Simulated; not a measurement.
**Nb2NOS MXene monolayer in a perpendicular field**

Aim: how the Nb2NOS MXene monolayer screens a field along its normal, and what the field does to its bands. A positive field points along +c.

Program: an electronic-structure code. Level of theory: plane-wave DFT, PBE-D3(BJ), built-in PAW, in the first sound run; inputs show where later runs differ. Results are calculated unless marked as measured.

**1. The structure**

The cell holds 5 atoms: 1 S, 2 Nb, 1 N and 1 O. Its edges and angles: a = 3.079 Å, b = 3.079 Å, c = 41.809 Å, α = 90.0°, β = 90.0°, γ = 120.0°. Vacuum lies along c.

As a file:

```cif
data_structure
_symmetry_space_group_name_H-M 'P 1'
_symmetry_Int_Tables_number 1
_cell_length_a 3.0791
_cell_length_b 3.0791
_cell_length_c 41.8086
_cell_angle_alpha 90.000
_cell_angle_beta 90.000
_cell_angle_gamma 120.000
_cell_volume 343.27
loop_
_atom_site_label
_atom_site_type_symbol
_atom_site_fract_x
_atom_site_fract_y
_atom_site_fract_z
_atom_site_occupancy
S1 S 0.33333 0.66667 0.43532 1
Nb2 Nb 0.66667 0.33333 0.47824 1
N3 N 0.00000 0.00000 0.50730 1
Nb4 Nb 0.33333 0.66667 0.53636 1
O5 O 0.66667 0.33333 0.56468 1
```

**2. Relaxation**

The starting cell is a guess, so the in-plane lattice and the atoms are relaxed first, with the slab cut off from its images along the normal.

input.yaml

```yaml
crystal:
  lattice:
    - [3.079076, 0.0, 0.0]
    - [-1.539538, 2.6665580362, 0.0]
    - [0.0, 0.0, 41.8085715111]
  atoms:
    - { symbol: S, position: [0.3333333333, 0.6666666667, 0.4353174323] }
    - { symbol: Nb, position: [0.6666666667, 0.3333333333, 0.4782406484], spin: 1.0 }
    - { symbol: "N", position: [0.0, 0.0, 0.5072997937] }
    - { symbol: Nb, position: [0.3333333333, 0.6666666667, 0.5363589391], spin: 1.0 }
    - { symbol: O, position: [0.6666666667, 0.3333333333, 0.5646825677] }
  periodic: [true, true, false]
magnetization:
  spin_polarized: true
kpoints:
  mp_grid: { grid: [12, 12, 1] }
hamiltonian:
  xc: pbe
  dispersion: d3bj
scf:
  occupations: { method: fermi_dirac, width: 0.05 }
  convergence: { dr2_threshold: 1.0e-09 }
relax:
  f_tol: 0.004
  max_steps: 90
  cell: {}
output:
  write_potential: true
  write_density: true
  volumetric_format: npy
```

Run with:

```console
$ dft run input.yaml --threads 4 --pin off --max-ram 6144MiB --backend cpu --events-out ev --progress --plain --runs-dir out
```

Numbers of over 12 decimals in the logs are rounded to 6 here.

Output:

```text
Warning: relax.cell: scf.convergence.dr2_threshold = 1e-9 eV is looser than the 2.10593638262e-10 eV advised for a relaxation that steers and ends on the stress (1e-10 eV for each atom of the cell: 5, times the square of relax.cell.stress_2d_tol = 0.05 N/m over 15.4 Å (the atoms' height at the walk's start and 5 Å past either face), 3.245e-2 GPa, over a crystal's default 0.05). What an SCF threshold leaves in a stress goes as its square root, and in the free energy as the threshold itself, and one threshold admits the most on a small cell: [figures from the program's tests cut] Set scf.convergence.dr2_threshold to 2.10593638262e-10 eV or tighter. [rest of the remark cut]
Engine: dft, x86_64-unknown-linux-gnu
Pseudopotentials: kind: paw
Pseudopotential: S, paw, valence charge 6, recommended cutoff 420 eV (normal), S.paw
Pseudopotential: Nb, paw, valence charge 13, recommended cutoff 420 eV (normal), Nb.paw
Pseudopotential: N, paw, valence charge 5, recommended cutoff 420 eV (normal), N.paw
Pseudopotential: O, paw, valence charge 6, recommended cutoff 420 eV (normal), O.paw
Functional definition: PBE
  parameter kappa = 0.804
  parameter beta = 0.066725
  exchange = pbe_x(kappa = kappa, mu = beta*pi^2/3)
  correlation = pbe_c(beta = beta)
Crystal: 5 atoms, lattice volume = 343.271 Å³
Basis set: ecut = 420 eV, 6691 PW (Γ), exchange–correlation on 48×48×576 points (8 copies of the dense FFT grid, shifted against one another)
Bands: 28, of which v1, the nominal top of the filled ones, is band 22 counted from 1 (21 counted from 0)
Symmetry: 6 space group operations
Space group: P3m1 (ITA 156), of the structure as read, at distance tolerance 7.0e-5 Å
Magnetic group: BNS 156.49 (UNI 1279), of the structure as read, at distance tolerance 7.0e-5 Å
k-points: 19 of 144 (time reversal used)
Non-local potential: S, projectors of the file, l = 0: 2, l = 1: 2, l = 2: 2
Non-local potential: Nb, projectors of the file, l = 0: 3, l = 1: 2, l = 2: 2, l = 3: 1
Non-local potential: N, projectors of the file, l = 0: 2, l = 1: 2, l = 2: 1
Non-local potential: O, projectors of the file, l = 0: 2, l = 1: 2, l = 2: 1
PAW form: soft (Blöchl's): semilocal exchange-correlation on the pseudo side does not see the compensation charge
PAW one-centre angular grid: S, 110 points (default); XC on 64 Gauss nodes
PAW one-centre angular grid: Nb, 590 points (default); XC on 64 Gauss nodes
PAW one-centre angular grid: N, 110 points (default); XC on 64 Gauss nodes
PAW one-centre angular grid: O, 110 points (default); XC on 64 Gauss nodes
Initial density: superposition of atomic densities (neutral atoms: chi_scale 0, normalization atom)
Starting moments: Σ|m| = 2 μB on 2 of 5 sites
Initial wavefunctions: pseudopotential atomic-orbital guess
Functional: x = pbe(κ = 0.804, μ = 0.219515), c = pbe(β = 0.066725)
SCF iter   1: F=—  HF=-10968.087872 eV  |F-HF|=—  |Δ(HF+E_count)|=         —  Δρ=3.80e-2 (↑3.80e-2 ↓3.39e-2)  dr2=2.24e1  dr2_m=1.51e-1  M=0.654 μB ∫|m|=0.834 μB  β_m=0.30  ethr=3.10e-3  ⟨swp⟩=16.5  Hψ=9204  notcnv=0
Mixer restart at iter 1: flushing history
preconditioner: auto → LDOS  [metal: Δε(μ)=0.023 eV  Ē_g=10.500 eV  σ=0.050 eV  W_gap=0.11  n_scr=24 (ndim 8)  ℏωp=10.4 eV  f_vac=0.783  D(μ)=2.21/eV (n_scr^D=14)]
spin=Collinear: LDOS preconditioning applied to the charge; magnetization (m = ρ↑ − ρ↓) channel mixes plain (no charge-response kernel on spin).
SCF iter   2: F=—  HF=-10964.967448 eV  |F-HF|=—  |Δ(HF+E_count)|=    3.12e0  Δρ=2.26e-2 (↑2.26e-2 ↓1.93e-2)  dr2=7.90e0  dr2_m=9.74e-2  M=0.474 μB ∫|m|=0.682 μB  β_m=0.51  ethr=3.10e-3  ⟨swp⟩=4.8  Hψ=3149  notcnv=0  defer=25
SCF iter   3: F=—  HF=-10963.883787 eV  |F-HF|=—  |Δ(HF+E_count)|=    1.08e0  Δρ=4.83e-3 (↑4.83e-3 ↓4.78e-3)  dr2=1.60e-1  dr2_m=1.71e-2  M=0.201 μB ∫|m|=0.375 μB  β_m=0.63  ethr=3.10e-3  ⟨swp⟩=4.4  Hψ=3338  notcnv=0  defer=23
SCF iter   4: F=—  HF=-10963.968526 eV  |F-HF|=—  |Δ(HF+E_count)|=         —  Δρ=2.65e-3 (↑2.65e-3 ↓2.06e-3)  dr2=2.37e-2  dr2_m=1.26e-2  M=0.035 μB ∫|m|=0.116 μB  β_m=0.63  ethr=3.72e-4  ⟨swp⟩=3.9  Hψ=2861  notcnv=0  defer=21
SCF iter   5: F=—  HF=-10963.970940 eV  |F-HF|=—  |Δ(HF+E_count)|=   2.41e-3  Δρ=1.00e-3 (↑1.00e-3 ↓7.23e-4)  dr2=2.72e-3  dr2_m=2.15e-3  M=0.014 μB ∫|m|=0.057 μB  β_m=0.75  ethr=5.51e-5  ⟨swp⟩=3.3  Hψ=2306  notcnv=0  defer=21
SCF iter   6: F=—  HF=-10963.971681 eV  |F-HF|=—  |Δ(HF+E_count)|=   7.42e-4  Δρ=2.61e-4 (↑2.39e-4 ↓2.61e-4)  dr2=3.89e-4  dr2_m=1.49e-4  M=0.003 μB ∫|m|=0.018 μB  β_m=0.77  ethr=6.31e-6  ⟨swp⟩=3.2  Hψ=2328  notcnv=0  defer=21
SCF iter   7: F=—  HF=-10963.971739 eV  |F-HF|=—  |Δ(HF+E_count)|=   5.78e-5  Δρ=1.12e-4 (↑7.56e-5 ↓1.12e-4)  dr2=1.31e-4  dr2_m=1.79e-5  M=0.000 μB ∫|m|=0.006 μB  β_m=0.73  ethr=9.05e-7  ⟨swp⟩=3.8  Hψ=2571  notcnv=0  defer=21
SCF iter   8: F=—  HF=-10963.971733 eV  |F-HF|=—  |Δ(HF+E_count)|=   5.77e-6  Δρ=3.26e-5 (↑2.62e-5 ↓3.26e-5)  dr2=7.71e-6  dr2_m=2.22e-6  M=0.000 μB ∫|m|=0.002 μB  β_m=0.82  ethr=3.05e-7  ⟨swp⟩=3.2  Hψ=1981  notcnv=0  defer=21
SCF iter   9: F=—  HF=-10963.971724 eV  |F-HF|=—  |Δ(HF+E_count)|=   9.59e-6  Δρ=1.26e-5 (↑1.07e-5 ↓1.26e-5)  dr2=1.45e-6  dr2_m=1.26e-7  M=0.000 μB ∫|m|=0.001 μB  β_m=0.75  ethr=1.79e-8  ⟨swp⟩=3.3  Hψ=2390  notcnv=0  defer=21
SCF iter  10: F=—  HF=-10963.971724 eV  |F-HF|=—  |Δ(HF+E_count)|=   2.29e-7  Δρ=2.74e-6 (↑2.74e-6 ↓2.37e-6)  dr2=3.00e-8  dr2_m=1.26e-8  M=-0.000 μB ∫|m|=0.000 μB  β_m=0.81  ethr=3.38e-9  ⟨swp⟩=3.1  Hψ=2096  notcnv=0  defer=21
SCF iter  11: F=—  HF=-10963.971724 eV  |F-HF|=—  |Δ(HF+E_count)|=   1.15e-7  Δρ=7.07e-7 (↑5.65e-7 ↓7.07e-7)  dr2=4.33e-9  dr2_m=5.45e-10  M=-0.000 μB ∫|m|=0.000 μB  β_m=0.82  ethr=6.99e-11  ⟨swp⟩=3.7  Hψ=2758  notcnv=0  defer=21
SCF iter  12: F=—  HF=-10963.971724 eV  |F-HF|=—  |Δ(HF+E_count)|=   2.36e-8  Δρ=2.30e-7 (↑2.30e-7 ↓1.88e-7)  dr2=5.14e-10  dr2_m=8.65e-11  M=-0.000 μB ∫|m|=0.000 μB  β_m=0.79  ethr=1.01e-11  ⟨swp⟩=3.3  Hψ=2429  notcnv=0  defer=21
SCF iter  13: F=-10963.971724 eV  HF=-10963.971724 eV  |F-HF|=8.73e-11  |Δ(HF+E_count)|=  4.98e-10  Δρ=5.81e-8 (↑5.52e-8 ↓5.81e-8)  dr2=5.77e-12  dr2_m=8.24e-12  M=-0.000 μB ∫|m|=0.000 μB  ethr=1.19e-12  ⟨swp⟩=8.4  Hψ=8688  notcnv=0
[...]
relax step   7: F+E_penalty+E_count = -10964.33820831 eV  Δ(F+E_penalty+E_count) = -1.286e-2 eV  max|allowed force component| = 1.059e-3 eV/Å  Δτ_max = 0.0000 Å  P = +0.265 N/m  Ω = 366.064 Å³  fix = [c, alpha, beta]  reactions: c +0.000 N/m  stress off target by 2.65e-1 N/m on what of the cell is left free  SCF on the basis re-selected at this cell (its energy is not comparable with the rows above)  (9 SCF iters)
[...]
relax step   8: F+E_penalty+E_count = -10964.33811318 eV  Δ(F+E_penalty+E_count) = +9.513e-5 eV  max|allowed force component| = 1.646e-3 eV/Å  Δτ_max = 0.0019 Å  P = +0.011 N/m  Ω = 366.654 Å³  energy of the carried Pulay correction = -2.147e-4 eV  fix = [c, alpha, beta]  reactions: c +0.000 N/m  (10 SCF iters, accepted)
iter 1 solved again at ethr=2.31e-7 eV; its pass at ethr=3.10e-3 eV (dr2=9.95e-5 eV) is discarded
SCF iter   1: F=—  HF=-10964.338151 eV  |F-HF|=—  |Δ(HF+E_count)|=         —  Δρ=6.48e-6 (↑6.47e-6 ↓6.48e-6)  dr2=2.52e-8  dr2_m=3.83e-12  M=-0.000 μB ∫|m|=0.000 μB  β_m=0.65  ethr=2.31e-7  ⟨swp⟩=7.1  Hψ=14924  notcnv=0
eigensolver tolerance schedule: the retry pair's looser diagonalisation over-reported the residual by 3946.58 of it (diagonalisation noise at 0.42 of the residual, at the tolerance the schedule requests for it); recorded, not acted on — ethr = c·dr2/N_el stays at c = 1.0e-1
preconditioner: auto → Resta (q_TF=auto, 1.909 Å⁻¹)  ε∞=2.2  [insulator: Δε(μ)=0.163 eV  Ē_g=9.159 eV  σ=0.050 eV  W_gap=0.62  n_scr=24 (ndim 8)  ℏωp=10.1 eV  f_vac=0.799  D(μ)=1.13/eV (n_scr^D=8)  ε∞_Penn≈2.2  vacuum switching on, ρ_ref=6.1e-3 e/Å³]
spin=Collinear: Resta preconditioning applied to the charge; magnetization (m = ρ↑ − ρ↓) channel mixes plain (no charge-response kernel on spin).
SCF iter   2: F=—  HF=-10964.338305 eV  |F-HF|=—  |Δ(HF+E_count)|=   1.54e-4  Δρ=2.38e-6 (↑2.38e-6 ↓2.37e-6)  dr2=1.98e-8  dr2_m=1.09e-12  M=-0.000 μB ∫|m|=0.000 μB  β_m=0.49  ethr=5.86e-11  ⟨swp⟩=5.8  Hψ=4362  notcnv=0
SCF iter   3: F=—  HF=-10964.338325 eV  |F-HF|=—  |Δ(HF+E_count)|=   2.00e-5  Δρ=1.62e-6 (↑1.62e-6 ↓1.62e-6)  dr2=1.47e-8  dr2_m=5.65e-13  M=-0.000 μB ∫|m|=0.000 μB  β_m=0.46  ethr=4.60e-11  ⟨swp⟩=3.6  Hψ=1982  notcnv=0
SCF iter   4: F=—  HF=-10964.338346 eV  |F-HF|=—  |Δ(HF+E_count)|=   2.09e-5  Δρ=7.40e-7 (↑7.38e-7 ↓7.40e-7)  dr2=1.52e-8  dr2_m=1.59e-13  M=-0.000 μB ∫|m|=0.000 μB  β_m=0.37  ethr=3.43e-11  ⟨swp⟩=2.9  Hψ=1655  notcnv=0
SCF iter   5: F=—  HF=-10964.338351 eV  |F-HF|=—  |Δ(HF+E_count)|=   4.99e-6  Δρ=3.77e-7 (↑3.75e-7 ↓3.77e-7)  dr2=1.92e-9  dr2_m=1.19e-13  M=-0.000 μB ∫|m|=0.000 μB  β_m=0.37  ethr=3.43e-11  ⟨swp⟩=1.7  Hψ=1192  notcnv=0
SCF iter   6: F=-10964.338355 eV  HF=-10964.338354 eV  |F-HF|=6.16e-7  |Δ(HF+E_count)|=   3.14e-6  Δρ=1.33e-7 (↑1.30e-7 ↓1.33e-7)  dr2=4.20e-10  dr2_m=6.41e-14  M=-0.000 μB ∫|m|=0.000 μB  ethr=2.33e-12  ⟨swp⟩=13.7  Hψ=9658  notcnv=0
the starting moments were not kept: the SCF closed with an absolute magnetisation of 3.8e-7 μB, where they sum to 2 μB in size (2 sites). That is at most 0.1 of that sum. Measured as dr2_m measures the in/out step, that magnetisation stands 1.8e-14 eV from none, at or under the dr2_threshold of 1.0e-9 eV: it is no larger than a step whose dr2_m would equal this threshold.
SCF 9 converged in 6 iterations: F = -10964.338355 eV  dr2 = 4.20e-10
relax step   9: F+E_penalty+E_count = -10964.33835473 eV  Δ(F+E_penalty+E_count) = -2.416e-4 eV  max|allowed force component| = 1.645e-3 eV/Å  Δτ_max = 0.0000 Å  P = +0.013 N/m  Ω = 366.654 Å³  fix = [c, alpha, beta]  reactions: c +0.000 N/m  stress off target by 1.28e-2 N/m on what of the cell is left free  SCF on the basis re-selected at this cell (its energy is not comparable with the rows above)  (6 SCF iters)
basis re-selected at this cell: Δ(F+E_penalty+E_count) = -2.416e-4 eV, ΔP = +0.002 N/m vs the last step (what re-selecting the basis moved, of the pressure what is left beyond the Pulay correction that the steps carried, after the strain that the cell walked since its last selection, with what the two solves' SCF thresholds leave and, on support functions, any second-order correction that the steps lacked; it is no m [...]
WARN: The output density's exchange-correlation potential varies sharply where the density is thin. Do not read a vacuum level from v_tot or v_xc, or from such a field of the output density. On a cell that repeats whose density bears no net charge and no dipole along the vacuum's axis use v_es (v_loc + v_h of the components); under efield.dipole_correction with no amplitude use v_es + v_field, which holds any externa [...]
SCF converged after 6 iterations
Magnetization: -0.0000 μB (21.5000 up, 21.5000 down)
Absolute magnetization: 0.0000 μB (∫|ρ↑−ρ↓|, with the PAW one-centre terms)
Spin contamination: 0.0000 ħ² per cell (⟨S²⟩ above its minimum at these occupations)
Per-site moments (μB) at R_I (Å): [(3.095349036339818e-8, 1.015719), (-3.790008074524291e-8, 0.913806), (7.519658120765552e-8, 0.888680), (-5.3441073725032815e-8, 0.871441), (3.635407391521688e-8, 0.871441)]
Free energy (F): -10964.338355 eV
Harris-Foulkes:  -10964.338354 eV  (|F-HF|=6.16e-7)
Internal energy: -10964.328455 eV  (E = F + TS)
E sigma→0 (E₀):  -10964.333405 eV
Entropy (-TS):   -0.009900 eV (-1.980 meV/atom)
Fermi energy:    -5.402000 eV
--- Per-component energies (eV) ---
  E_band       = -1034.379425
  E_kinetic    = 1205.162294
  E_local      = -164301.139314  (includes V_loc(G=0)·N_el)
  E_nonlocal   = 357.468917
  E_hartree    = 81331.743622
  E_xc         = -584.380821
  E_vxc        = -687.044470  (∫ρ·V_xc dr)
  E_paw        = -7030.632485  (= ΣΔE_a)
  E_vpaw       = -272.316640  (= ΣTr[D̂ρ^β])
  E_aug_tail   = 0.002535  (compensation charges beyond the density's cutoff)
  E_ewald      = 78059.045907
  E_disp       = -1.599110  (pairwise vdW)
  E_smearing   = -0.009900  (= −TS)
  E_closure    = 0.000000  (closes the sum)
  Σ components = -10964.338355   (vs F -10964.338355, Δ=0.00e0)
--- Forces (eV/Å), atoms counted from 1 ---
  atom   1  S      0.00000000     0.00000000    -0.00164408
  atom   2  Nb     0.00000000     0.00000000     0.00111738
  atom   3  N      0.00000000    -0.00000000     0.00089673
  atom   4  Nb     0.00000000    -0.00000000    -0.00115667
  atom   5  O      0.00000000    -0.00000000     0.00078949
  max |Σ_I F_I| component: 2.85e-6 eV/Å
--- 2D stress c σ (N/m, compression-positive) ---
        0.012844       0.000000       0.000000
        0.000000       0.012844      -0.000000
        0.000000      -0.000000       0.000000
  P = ½ c Tr σ = 0.0128 N/m
--- Band table (eV; the first three rows and the last of 38) ---
  k-point 0 ↑: bands = [... 18 lower, -6.8478, -6.8478, -6.5009, -6.5009, -6.0005, -4.3746, -4.3746, -4.1251, ... 2 higher]
  k-point 1 ↑: bands = [... 18 lower, -7.3539, -7.1708, -6.4592, -6.0690, -5.7426, -4.4790, -4.3063, -3.8599, ... 2 higher]
  k-point 2 ↑: bands = [... 18 lower, -7.7452, -7.3890, -6.8557, -5.6173, -5.2838, -4.4360, -3.9731, -3.5061, ... 2 higher]
  k-point 18 ↓: bands = [... 18 lower, -9.3552, -8.9498, -5.7999, -5.2327, -4.8424, -3.6308, -3.1821, -2.9411, ... 2 higher]
  the weakly bound empty levels are not read free of the cell's end (no_gap_told)
--- Relaxed structure (7 steps of the walk, 7 accepted, 2 SCFs on fresh bases) ---
  F+E_penalty+E_count = -10964.33835473 eV   max|allowed force component| = 1.645e-3 eV/Å   (the final SCF, on the basis selected at the relaxed cell)
  cell:  # Å, volume = 366.6539 Å³
    - [3.182220, 0, 0]
    - [-1.591110, 2.755883, 0]
    - [0, 0, 41.8085715111]
  atoms:
    - { symbol: S, position: [0.333333, 0.666667, 0.439494] }
    - { symbol: Nb, position: [0.666667, 0.333333, 0.478707] }
    - { symbol: N, position: [0, 0, 0.508311] }
    - { symbol: Nb, position: [0.333333, 0.666667, 0.535222] }
    - { symbol: O, position: [0.666667, 0.333333, 0.560165] }
```

Elapsed: 36 s, on 4 threads of AMD EPYC 9R45 (Zen 5), shared host; peak memory 0.97 GiB.

Relaxation path:

| step | energy less that of the first step (eV) | largest force component (eV/Å) | volume (Å³) |
| --- | --- | --- | --- |
| 1 | 0.0000 | 1.5454 | 343.27 |
| 2 | -0.3372 | 0.4633 | 363.44 |
| 3 | -0.3515 | 0.2642 | 366.09 |
| 4 | -0.3531 | 0.0798 | 366.49 |
| 5 | -0.3535 | 0.0323 | 366.25 |
| 6 | -0.3536 | 0.0008 | 366.06 |
| 7* | -0.3665 | 0.0011 | 366.06 |
| 8 | -0.3664 | 0.0016 | 366.65 |
| 9* | -0.3666 | 0.0016 | 366.65 |

Relaxation steps marked * repeat the geometry before them on a plane-wave basis chosen anew for their cell, so energy and pressure can jump there.

The run keeps the 6 symmetry operations that it works with, so distortions that break them were not tested.

| cell as run | before | after | change |
| --- | --- | --- | --- |
| a (Å) | 3.079 | 3.182 | +3.3 % |
| b (Å) | 3.079 | 3.182 | +3.3 % |

The atoms that moved most (Å, along periodic axes as changes of fractional coordinates times the final cell, across vacuum about the mean position):

| atom | dx | dy | dz | length |
| --- | --- | --- | --- | --- |
| O5 | 0.000 | 0.000 | -0.189 | 0.189 |
| S1 | 0.000 | 0.000 | 0.175 | 0.175 |
| Nb4 | 0.000 | 0.000 | -0.048 | 0.048 |
| N3 | 0.000 | 0.000 | 0.042 | 0.042 |
| Nb2 | 0.000 | 0.000 | 0.019 | 0.019 |

Final coordinates:

```xyz
5
Lattice="3.1822 0.0000 0.0000 -1.5911 2.7559 0.0000 0.0000 0.0000 41.8086" Properties=species:S:1:pos:R:3
S     0.0000    1.8373   18.3746
Nb    1.5911    0.9186   20.0140
N     0.0000    0.0000   21.2518
Nb    0.0000    1.8373   22.3769
O     1.5911    0.9186   23.4197
```

This step gave:

- energy at zero smearing: -10964.3334 eV

The lattice constant a goes from 3.079 to 3.182 Å.

(Part 1 of 4 ends here.)

[Logs are printed without paths, hosts, clocks, repeated set-up lines and the standing remarks that a program may print on its own settings, such as how far it seeks lower states.]

[Hosts, paths, dates, database ids (printed as entryN), source tags and the programs' standing remarks are cut or masked in the printed files.]

[Maps of the electrostatic potential energy from the program leave out the sawtooth potential of an applied field or a dipole correction, so their vacuum need not be flat; planar profiles and work functions include it.]
